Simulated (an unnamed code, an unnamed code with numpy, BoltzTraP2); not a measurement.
## Ba2TeS (invented, CuAu-ordered zincblende type): Seebeck coefficient, 900 K against p-type doping, fitted and tested on a withheld row

System: Ba2TeS (invented, CuAu-ordered zincblende type), 1 S, 1 Te and 2 Ba in the cell, space group P-4m2. Cell as run: a = 5.251, b = 5.251, c = 7.384 Å, angles 90.0, 90.0, 90.0°, 4 atoms. From the study “Band extrema and thermoelectric coefficients of Ba2TeS (invented, CuAu-ordered zincblende type)”.

Method: DFT PBE, scalar-relativistic, plane waves, PAW (unnamed code). Settings shared by all rows: cutoff 420 eV. Semilocal functionals usually give gaps that are too small, and light masses that are too light along with them. Spin–orbit coupling is left out, which can shift and split bands of the heavier elements. The structure was built on a prototype and is not known to exist; its stability against other structures was not tested.

Boltzmann transport in rigid bands with a constant relaxation time, without phonon drag. Mean of the diagonal.

Results; the value marked ? is withheld:

```tsv
p-type doping (cm⁻³)	Seebeck coefficient, 900 K (μV/K)
1.000e17	1051.8
1.000e18	853.5
3.000e18	758.8
1.000e19	655.1
3.000e19	560.4
1.000e20	456.8
3.000e20	?
1.000e21	259.4
```

What Seebeck coefficient, 900 K should the row at p-type doping = 3.000e20 cm⁻³ hold? Fit a suitable law to the other rows.

**Law.** For a non-degenerate semiconductor the Seebeck coefficient moves by (k/e) ln 10 = 198 μV/K for each decade of carriers, a straight line in log10 n. Only rows with |S| over 200 μV/K (a picked bound, near the onset of degeneracy) and past any maximum of |S| are used. In symbols, S = c0 + c1 log10 n, with Seebeck coefficient, 900 K in μV/K.

**Fit.** Least squares on 7 rows: the means are 18.9934 for log10 n and 656.543 for the value; the sums about the means are Sxx = 10.5008 and Sxy = -2080.84. So c1 = Sxy/Sxx = -198.161 and c0 = 656.543 − c1 × 18.9934 = 4420.3.

```tsv
p-type doping (cm⁻³)	log10 n	computed	fit	computed − fit
1.000e17	17	1051.8	1051.56	0.24
1.000e18	18	853.5	853.40	0.10
3.000e18	18.477	758.8	758.88	-0.08
1.000e19	19	655.1	655.24	-0.14
3.000e19	19.477	560.4	560.72	-0.32
1.000e20	20	456.8	457.08	-0.28
1.000e21	21	259.4	258.92	0.48
```

The slope is -198 μV/K a decade, 100 % of the non-degenerate 198.

**Prediction.** At p-type doping = 3.000e20 cm⁻³, log10 n = 20.477, so the law predicts 362.56 μV/K. The computed value is 362.4 μV/K, 0.16 below the prediction (under 0.1 % of it). The row lies between fitted rows, so this is an interpolation. The miss is smaller than the rms residual of the fit, 0.27.

Wall times in the study that this comes from, which may hold more runs than are used here (unnamed code, PBE, Ba2TeS, 4 atoms, cutoff 420 eV), all on 2 threads of Arm Neoverse V2, shared host:

| run | k-mesh | dense mesh | runs | wall time |
| --- | --- | --- | --- | --- |
| SCF | 4×4×4 | – | 1 | 3.8 s |
| cell relaxation | 4×4×4 | – | 1 | 23 s |
| cell relaxation | 6×6×4 | – | 2 | 30 to 53 s each |
| SCF, dense-mesh levels and bands, from a saved state | 6×6×4 | 12×12×8 | 1 | 46 s |
| SCF and states at listed k-points, from a saved state | 6×6×4 | – | 1 | 56 s |

[Launcher and loader lines and one remark on files are left out of these logs.]

[Logs are printed without paths, hosts, clocks, repeated set-up lines and the standing remarks that a program may print on its own settings, such as how far it seeks lower states.]

[Hosts, paths, dates, database ids (printed as entryN), source tags and the programs' standing remarks are cut or masked in the printed files.]
